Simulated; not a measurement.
# Ir(110) / 2 × (2 Au(110), 2 Ir(110)) / Ir(110): do interface resistances add?

Wanted: transmission through repeats of Ir(110) / 2 × (2 Au(110), 2 Ir(110)) / Ir(110).

Main program and level: unnamed code; plane-wave DFT, PBE, PAW files; ballistic transport by layer matching (Landauer), zero bias; PAW set soft_1.

## Step 1: The starting structure

The cell holds 18 atoms: 14 Ir and 4 Au. Its edges and angles: a = 2.715 Å, b = 3.839 Å, c = 25.511 Å, α = 90.0°, β = 90.0°, γ = 90.0°. It derives from Ir and Au. Regions: lead, 12 atoms (12 Ir); films, 6 atoms (4 Au and 2 Ir). The structure is stacked along c, and the current runs across the ab planes.

## Step 2: With 2 films

The film is laid into the lead at the lead's in-plane lattice, and the cell closes on the lead's own image. The mesh across the current, 26×20, is finer than the density's, because channels open and close sharply across the zone. Energies from -1 to 1 eV in steps of 0.036 eV cover the slope of the Fermi function at 300 K, so the program can form a conductance.

Input file input.yaml:

```yaml
crystal:
  lattice:
    - [2.7148657757, 0.0, 0.0]
    - [0.0, 3.8394, 0.0]
    - [0.0, 0.0, 25.5114950175]
  atoms:
    - { symbol: Ir, position: [0.0, 0.0, 0.0266043383] }
    - { symbol: Ir, position: [0.5, 0.5, 0.0798130149] }
    - { symbol: Ir, position: [0.0, 0.0, 0.1330216915] }
    - { symbol: Ir, position: [0.5, 0.5, 0.1862303681] }
    - { symbol: Ir, position: [0.0, 0.0, 0.2394390447] }
    - { symbol: Ir, position: [0.5, 0.5, 0.2926477213] }
    - { symbol: Au, position: [0.0, 0.0, 0.3511368755] }
    - { symbol: Au, position: [0.5, 0.5, 0.4149065074] }
    - { symbol: Ir, position: [0.0, 0.0, 0.4733956617] }
    - { symbol: Ir, position: [0.5, 0.5, 0.5266043383] }
    - { symbol: Au, position: [0.0, 0.0, 0.5850934926] }
    - { symbol: Au, position: [0.5, 0.5, 0.6488631245] }
    - { symbol: Ir, position: [0.0, 0.0, 0.7073522787] }
    - { symbol: Ir, position: [0.5, 0.5, 0.7605609553] }
    - { symbol: Ir, position: [0.0, 0.0, 0.8137696319] }
    - { symbol: Ir, position: [0.5, 0.5, 0.8669783085] }
    - { symbol: Ir, position: [0.0, 0.0, 0.9201869851] }
    - { symbol: Ir, position: [0.5, 0.5, 0.9733956617] }
kpoints:
  mp_grid: { grid: [14, 10, 1] }
hamiltonian:
  xc: pbe
  pseudopotentials: { kind: paw, paw: { folder: soft_1 } }
scf:
  occupations: { method: fermi_dirac, width: 0.1 }
output:
  transmission: { leads: [[0, 1]], kmesh: [26, 20], e_range: [-1.0, 1.0], de: 0.036 }
  write_potential: true
  write_density: true
  volumetric_format: npy
  elf: true
```

The run is started by

```
dft run input.yaml --threads 4 --pin off --max-ram 8192MiB --backend cpu --events-out ev --progress --plain --runs-dir out
```

Numbers of over 12 decimals in the logs are rounded to 6 here.

The log of the run:

```text
Engine: dft, aarch64-unknown-linux-gnu
Pseudopotentials: kind: paw
Pseudopotential: Ir, paw, valence charge 17, recommended cutoff 420 eV (normal), soft_1/Ir.paw
Pseudopotential: Au, paw, valence charge 19, recommended cutoff 420 eV (normal), soft_1/Au.paw
Functional definition: PBE
  parameter kappa = 0.804
  parameter beta = 0.066725
  exchange = pbe_x(kappa = kappa, mu = beta*pi^2/3)
  correlation = pbe_c(beta = beta)
Crystal: 18 atoms, lattice volume = 265.918 Å³
Basis set: ecut = 420 eV, 5221 PW (Γ)
Bands: 189, of which v1, the nominal top of the filled ones, is band 157 counted from 1 (156 counted from 0)
Symmetry: 8 space group operations
Space group: Pmmn (ITA 59), of the structure as read, at distance tolerance 6.4e-5 Å
k-points: 48 of 140
Non-local potential: Ir, projectors of the file, l = 0: 3, l = 1: 2, l = 2: 2, l = 3: 1
Non-local potential: Au, projectors of the file, l = 0: 3, l = 1: 2, l = 2: 2, l = 3: 1
PAW form: soft (Blöchl's): semilocal exchange-correlation on the pseudo side does not see the compensation charge
PAW one-centre angular grid: Ir, 590 points (default); XC on 64 Gauss nodes
PAW one-centre angular grid: Au, 590 points (default); XC on 64 Gauss nodes
Initial density: superposition of atomic densities (chi_scale 0.1, normalization cell, long waves of neutral atoms (reshape's long-wave potential 13.90 eV rms, cloud 2.77 Å wide))
Initial wavefunctions: pseudopotential atomic-orbital guess
Functional: x = pbe(κ = 0.804, μ = 0.219515), c = pbe(β = 0.066725)
SCF iter   1: F=—  HF=-219768.432010 eV  |F-HF|=—  |Δ(HF+E_count)|=         —  Δρ=3.27e-1  dr2=4.45e3  ethr=3.10e-3  ⟨swp⟩=5.6  Hψ=30650  notcnv=0  defer=170
preconditioner: auto → Kerker (q_TF=auto, 2.805 Å⁻¹)  [metal: Δε(μ)=0.013 eV  Ē_g=8.078 eV  σ=0.100 eV  W_gap=0.03  n_scr=86 (ndim 8)  ℏωp=29.7 eV  f_vac=0.000  D(μ)=16.20/eV (n_scr^D=180)]
SCF iter   2: F=—  HF=-219731.386401 eV  |F-HF|=—  |Δ(HF+E_count)|=    3.70e1  Δρ=1.40e-1  dr2=9.10e2  ethr=3.10e-3  ⟨swp⟩=2.9  Hψ=18627  notcnv=0  defer=446
SCF iter   3: F=—  HF=-219720.660750 eV  |F-HF|=—  |Δ(HF+E_count)|=    1.07e1  Δρ=3.79e-2  dr2=1.54e2  ethr=3.10e-3  ⟨swp⟩=3.0  Hψ=14866  notcnv=0  defer=454
SCF iter   4: F=—  HF=-219718.949325 eV  |F-HF|=—  |Δ(HF+E_count)|=    1.71e0  Δρ=2.36e-2  dr2=7.49e1  ethr=3.10e-3  ⟨swp⟩=2.1  Hψ=10368  notcnv=0  defer=465
SCF iter   5: F=—  HF=-219718.183071 eV  |F-HF|=—  |Δ(HF+E_count)|=   7.66e-1  Δρ=1.51e-2  dr2=2.84e1  ethr=3.10e-3  ⟨swp⟩=2.0  Hψ=9508  notcnv=0  defer=465
SCF iter   6: F=—  HF=-219717.918367 eV  |F-HF|=—  |Δ(HF+E_count)|=   2.65e-1  Δρ=8.32e-3  dr2=8.15e0  ethr=3.10e-3  ⟨swp⟩=1.4  Hψ=9784  notcnv=0  defer=462
SCF iter   7: F=—  HF=-219717.834519 eV  |F-HF|=—  |Δ(HF+E_count)|=   8.38e-2  Δρ=2.75e-3  dr2=1.09e0  ethr=2.60e-3  ⟨swp⟩=1.1  Hψ=9263  notcnv=0  defer=462
SCF iter   8: F=—  HF=-219717.823683 eV  |F-HF|=—  |Δ(HF+E_count)|=   1.08e-2  Δρ=6.42e-4  dr2=3.32e-2  ethr=3.46e-4  ⟨swp⟩=1.2  Hψ=8798  notcnv=0  defer=469
SCF iter   9: F=—  HF=-219717.823550 eV  |F-HF|=—  |Δ(HF+E_count)|=   1.33e-4  Δρ=1.21e-4  dr2=2.96e-4  ethr=1.06e-5  ⟨swp⟩=1.0  Hψ=9038  notcnv=0  defer=469
SCF iter  10: F=—  HF=-219717.823577 eV  |F-HF|=—  |Δ(HF+E_count)|=   2.70e-5  Δρ=4.92e-5  dr2=6.48e-5  ethr=9.42e-8  ⟨swp⟩=1.6  Hψ=9376  notcnv=0  defer=469
SCF iter  11: F=—  HF=-219717.822817 eV  |F-HF|=—  |Δ(HF+E_count)|=   7.60e-4  Δρ=1.08e-5  dr2=2.39e-6  ethr=2.06e-8  ⟨swp⟩=1.0  Hψ=8811  notcnv=0  defer=469
SCF iter  12: F=—  HF=-219717.822817 eV  |F-HF|=—  |Δ(HF+E_count)|=   1.99e-8  Δρ=3.19e-6  dr2=3.96e-7  ethr=7.61e-10  ⟨swp⟩=1.5  Hψ=8827  notcnv=0  defer=469
SCF iter  13: F=-219717.822817 eV  HF=-219717.822817 eV  |F-HF|=2.42e-8  |Δ(HF+E_count)|=   3.58e-9  Δρ=9.30e-7  dr2=2.55e-8  ethr=3.18e-11  ⟨swp⟩=10.1  Hψ=25494  notcnv=0
SCF 1 converged in 13 iterations: F = -219717.822817 eV  dr2 = 2.55e-8
  greatest PAW one-centre occupation: 1.000 electrons in one spin orbital (limit 2), on the Au atom at site 10 (counted from 0), in its partial waves of l = 0
transmission: 804 of 8008 steps passed
transmission: 1604 of 8008 steps passed
[...]
transmission: 8008 of 8008 steps passed
SCF converged after 13 iterations
Free energy (F): -219717.822817 eV
Harris-Foulkes:  -219717.822817 eV  (|F-HF|=2.42e-8)
Internal energy: -219717.245600 eV  (E = F + TS)
E sigma→0 (E₀):  -219717.534208 eV
Entropy (-TS):   -0.577217 eV (-32.068 meV/atom)
Fermi energy:    24.445464 eV
--- Per-component energies (eV) ---
  E_band       = -2004.997599
  E_kinetic    = 9881.455138
  E_local      = -22515.237517  (includes V_loc(G=0)·N_el)
  E_nonlocal   = 3049.360611
  E_hartree    = 8867.650149
  E_xc         = -4090.035175
  E_vxc        = -4647.148133  (∫ρ·V_xc dr)
  E_paw        = -168637.186531  (= ΣΔE_a)
  E_vpaw       = -5508.737463  (= ΣTr[D̂ρ^β])
  E_aug_tail   = 0.011467  (compensation charges beyond the density's cutoff)
  E_ewald      = -46273.263743
  E_smearing   = -0.577217  (= −TS)
  E_closure    = 0.000000  (closes the sum)
  Σ components = -219717.822817   (vs F -219717.822817, Δ=0.00e0)
--- Band table (eV; the first three rows and the last of 48) ---
  k-point 0: bands = [... 153 lower, 23.5912, 23.6903, 23.7380, 24.0854, 24.1325, 24.1377, 24.3134, 24.4089, ... 28 higher]
  k-point 1: bands = [... 153 lower, 23.5143, 23.5388, 23.8493, 24.0397, 24.0917, 24.1346, 24.4464, 24.4573, ... 28 higher]
  k-point 2: bands = [... 153 lower, 23.5302, 23.8024, 23.8682, 23.8790, 23.9485, 24.1761, 24.3535, 24.3716, ... 28 higher]
  k-point 47: bands = [... 153 lower, 25.1437, 25.2150, 25.2150, 25.2910, 25.2910, 25.3507, 25.3507, 25.3889, ... 28 higher]
--- Transmission ---
  basis      : 93 plane waves across, 52 finite elements along
  points     : 154, standing for a mesh of 26 x 20
  filling    : by the input's occupations and mesh, since the crystals that have channels conduct as metals do. If one of these is a semiconductor, that mesh has misplaced its level
  energies   : 56 from -1.000000 to 0.980000 eV about the Fermi level, 0.036000 eV apart; the leads are filled to 0.000000 eV, and channels, transmission and decay are at 0.008000 eV
  crystal 0  : Ir2, at the sites [0, 1], period 2.7149 Å, over 16.29 Å; its Hamiltonian steps by up to 39.5 meV: too much for a lead, lay more layers or, if its atoms are ordered, name the step of that order
    offset         : up to 0.0000 Å between an atom of the period and one for which it stands
    filled         : 4.4 meV over the level at which it is neutral
    channels       : 2.765385e0 a spin
    conductance    : 2.0468e15 S/m² at 300 K; may be off by some 0.0 % by where its bands' edges are placed, 4.4 % from the k-mesh, 0.1 % from the distance to neutral
    slowest decay  : 0.0206 /Å at (0.5000, 0.2500)
  junction   : crystal 0 to crystal 0, 0.00 to 22.80 Å
    transmission   : 8.446921e-1 a spin
    conductance    : 6.1924e14 S/m² at 300 K (5.9597e14 on every other point, 6.2726e14 on every other energy)
    error estimate : 1.3 % from the energy spacing and 0.1 % from band edges of the leads and from resonances (wavevectors taken as independent; lower de), 6.2 % from the k-mesh, 7251.8 % from the steps of its leads' Hamiltonians or their offsets (lay more layers), 0.1 % from the distance to neutral
    resistance     : 1.1264e-3 Ω µm² beyond half of each lead's own
```

Run time: 11 min. Hardware: 4 threads of Arm Neoverse V1, shared host; peak memory 2.2 GiB.

Numbers from this step:

| Item | Value |
| --- | --- |
| free energy | -219717.8228 eV |
| energy at zero smearing | -219717.5342 eV |
| Fermi energy | 24.45 eV |
| cell area | 10.42 Å² |
| step of the lead's potential | 39.5 meV |
| ballistic conductance of the lead | 2.05e15 S/m² |
| estimated errors of the lead's conductance | 0, 4.4, 0.1 % (band edges, k-mesh, distance from neutral) |
| lead conductance per cell | 2.754 G₀ |
| conductance of the junction | 6.19e14 S/m² |
| junction conductance per cell | 0.8331 G₀ |
| estimated errors of the junction's conductance | 1.3, 0.1, 6.2, 7252, 0.1 % (energy step, band edges, k-mesh, leads' steps, distance from neutral) |
| area resistance that the stack adds (contact term taken off, spin by spin) | 1.126 fΩ m² |

Per spin. The transmission, zone mean by energy, zero at the Fermi level:

```
energy (eV)  transmission, zone mean
     -1.000                    0.801
     -0.892                    0.804
     -0.820                    0.811
     -0.712                    0.862
     -0.640                    0.919
     -0.532                    0.920
     -0.496                    0.937
     -0.424                    0.903
     -0.352                    0.863
     -0.244                    0.815
     -0.136                    0.815
     -0.064                    0.821
     -0.028                    0.846
      0.008                    0.845
      0.044                    0.821
      0.116                    0.769
      0.224                    0.770
      0.332                    0.749
      0.404                    0.747
      0.512                    0.737
      0.620                    0.719
      0.692                    0.727
      0.800                    0.741
      0.872                    0.725
      0.980                    0.785
```

Per spin. Open channels, zone mean, lead against energy, zero at the Fermi level:

energy (eV), open channels, zone mean, lead and a bar from the least value:
```
   -1.000       2.53 ##
   -0.892       2.54 ##
   -0.820       2.51 #
   -0.712       2.48 
   -0.640       2.49 
   -0.532       2.57 ###
   -0.424       2.56 ###
   -0.352       2.62 #####
   -0.244       2.61 #####
   -0.136       2.64 ######
   -0.064       2.70 ########
    0.008       2.77 ##########
    0.044       2.80 ###########
    0.116       2.77 ##########
    0.224       2.88 ###############
    0.332       3.04 ####################
    0.404       3.10 ######################
    0.512       3.11 #######################
    0.620       3.29 #############################
    0.692       3.32 ##############################
    0.800       3.22 ###########################
    0.872       2.91 ################
    0.980       2.51 #
```

Transmission over k1 and k2. At 0.0080 eV from the Fermi level.

Ten even steps from '0' (0.00) to '9' (2.35):
```
00003434543332333454343000
00004155663365633665514000
00004334468433348644334000
00115233346643466433325110
00110233344633364433320110
00132444344454544434442310
01334213447756577443124331
02334424447579757444244332
14423345545766675455433244
00414235644555554465324140
14423345545766675455433244
02334424447579757444244332
01334213447756577443124331
00132444344454544434442310
00110233344633364433320110
00115233346643466433325110
00004334468433348644334000
00004155663365633665514000
00003434543332333454343000
00002780005200025000872000
```
Columns: k1 (b1) from -0.5 to 0.462; rows upwards: k2 (b2) from -0.5 to 0.45.

Open channels over k1 and k2. At 0.0080 eV from the Fermi level.

Values, 12 rows by 16 columns, each cell a mean:
```
0.00 0.49 3.63 3.57 3.40 3.40 3.06 3.37 3.60 3.14 3.22 3.40 3.42 3.78 2.58 0.00
0.00 0.22 2.22 3.85 4.00 4.00 3.69 3.20 3.08 3.29 3.91 4.00 3.98 3.71 0.97 0.08
0.23 0.91 1.22 2.69 2.80 2.80 3.08 3.63 3.15 3.68 2.80 2.80 2.80 2.15 1.06 0.75
4.00 3.29 1.37 1.92 2.00 2.00 2.72 3.00 3.25 2.97 2.37 2.00 2.00 1.54 2.05 3.77
5.14 4.31 2.62 1.97 2.00 2.00 2.97 3.49 3.92 3.22 2.55 2.00 2.00 1.82 3.60 4.40
6.00 5.69 4.00 2.89 2.00 2.28 2.94 3.62 4.00 3.23 2.78 2.05 2.09 3.57 4.46 6.00
5.69 5.02 3.35 2.06 2.00 2.00 2.85 3.62 4.00 3.23 2.46 2.00 2.00 2.37 4.09 5.20
4.25 3.69 1.83 1.92 2.00 2.00 3.09 3.12 3.57 3.11 2.65 2.00 2.00 1.54 2.75 3.92
1.83 1.77 1.00 1.92 2.00 2.00 2.37 3.23 3.00 3.22 2.00 2.00 2.00 1.54 1.18 2.05
0.00 0.46 1.78 3.91 4.00 4.00 3.91 3.60 3.23 3.66 4.00 4.00 4.00 3.45 0.94 0.23
0.00 0.31 3.08 3.57 3.80 3.80 3.25 3.12 3.20 3.08 3.52 3.80 3.77 3.68 1.85 0.00
0.00 0.62 4.00 3.88 2.77 2.40 2.68 3.85 4.00 3.51 2.40 2.40 3.26 4.00 3.08 0.00
```
Columns: k1 (b1) from -0.5 to 0.462; rows upwards: k2 (b2) from -0.5 to 0.45.

Valence density in the ca plane at fractional y = 0.000, with atoms of Ir and Au within 0.2 Å of it. It is the smooth field of the valence electrons, not physical close to the nuclei.

Ten even steps from '0' (0 e/Å³) to '9' (14 e/Å³), each cell a mean:
```
46520002553000146410002685100003553000047730
23200001231000023200000232000001221000013310
00000000000000000000000000000000000000000000
00000000000000000000000000000000000000000000
00000000000000000000000000000000000000000000
11100000110000011100000121000000110000012100
35410002442000135310001464100002442000035520
56520003664000156520002796200003664100159840
```
Columns run along c (16.0 Å, from fractional 0.01 to 0.64 of the cell), rows up along a (2.7 Å). Atoms in or near the plane, at fractional coordinates: Ir at (0.03, 0.00), Ir at (0.13, 0.00), Ir at (0.24, 0.00), Au at (0.35, 0.00), Ir at (0.47, 0.00), Au at (0.59, 0.00).

Electrostatic potential energy in the ca plane at fractional y = 0.000, with atoms of Ir and Au within 0.2 Å of it. With pseudopotentials it is smooth inside the atoms' cores, unlike the true potential.

Ten even steps from '0' (-52 eV) to '9' (27 eV), each cell a mean:
```
10048972002698510048985333599973002799743347
42369985325899742369997545799985325899854468
77789998778999977799999778999998778999987789
99999999999999999999999999999999999999999999
88899999889999988899999888999999889999998899
54579997446899854589998656899997446899975579
20158973113799620158996334699974113799743358
00038962001698400038984333589972001699633347
```
Columns run along c (16.0 Å, from fractional 0.01 to 0.64 of the cell; values clipped at the 3rd and 97th percentile), rows up along a (2.7 Å). Atoms in or near the plane, at fractional coordinates: Ir at (0.03, 0.00), Ir at (0.13, 0.00), Ir at (0.24, 0.00), Au at (0.35, 0.00), Ir at (0.47, 0.00), Au at (0.59, 0.00).

ELF in the ca plane at fractional y = 0.000, with atoms of Ir and Au within 0.2 Å of it. It is the smooth field of the valence electrons, not physical close to the nuclei.

Values, 5 rows by 16 columns, each cell a mean:
```
0.57 0.40 0.43 0.56 0.32 0.51 0.52 0.25 0.54 0.47 0.23 0.52 0.52 0.25 0.55 0.47
0.38 0.26 0.28 0.38 0.22 0.33 0.34 0.19 0.33 0.30 0.17 0.35 0.33 0.19 0.33 0.29
0.32 0.21 0.23 0.31 0.18 0.28 0.29 0.16 0.23 0.22 0.15 0.31 0.27 0.16 0.23 0.22
0.48 0.31 0.34 0.47 0.26 0.40 0.42 0.21 0.41 0.36 0.19 0.42 0.41 0.21 0.41 0.36
0.53 0.42 0.44 0.53 0.35 0.51 0.52 0.26 0.60 0.51 0.24 0.52 0.53 0.27 0.61 0.51
```
Columns run along c (16.0 Å, from fractional 0.01 to 0.64 of the cell), rows up along a (2.7 Å). Atoms in or near the plane, at fractional coordinates: Ir at (0.03, 0.00), Ir at (0.13, 0.00), Ir at (0.24, 0.00), Au at (0.35, 0.00), Ir at (0.47, 0.00), Au at (0.59, 0.00).

The lead's potential steps by 40 meV from period to period, which the log calls too much for a lead. The program estimates the junction's conductance to 6.2 % from the k-mesh, 0.1 % from the leads' distance from neutral and 7252 % from their steps; more lead layers would test the latter.

By hand: 1/G − 1/G_lead = 1/0.6192 − 1/2.047 = 1.13 fΩ m² with G in 10¹⁵ S/m².

[end of part 1 of 3]

[Logs are printed without paths, hosts, clocks, repeated set-up lines and the standing remarks that a program may print on its own settings, such as how far it seeks lower states.]

[Hosts, paths, dates, database ids (printed as entryN), source tags and the programs' standing remarks are cut or masked in the printed files.]
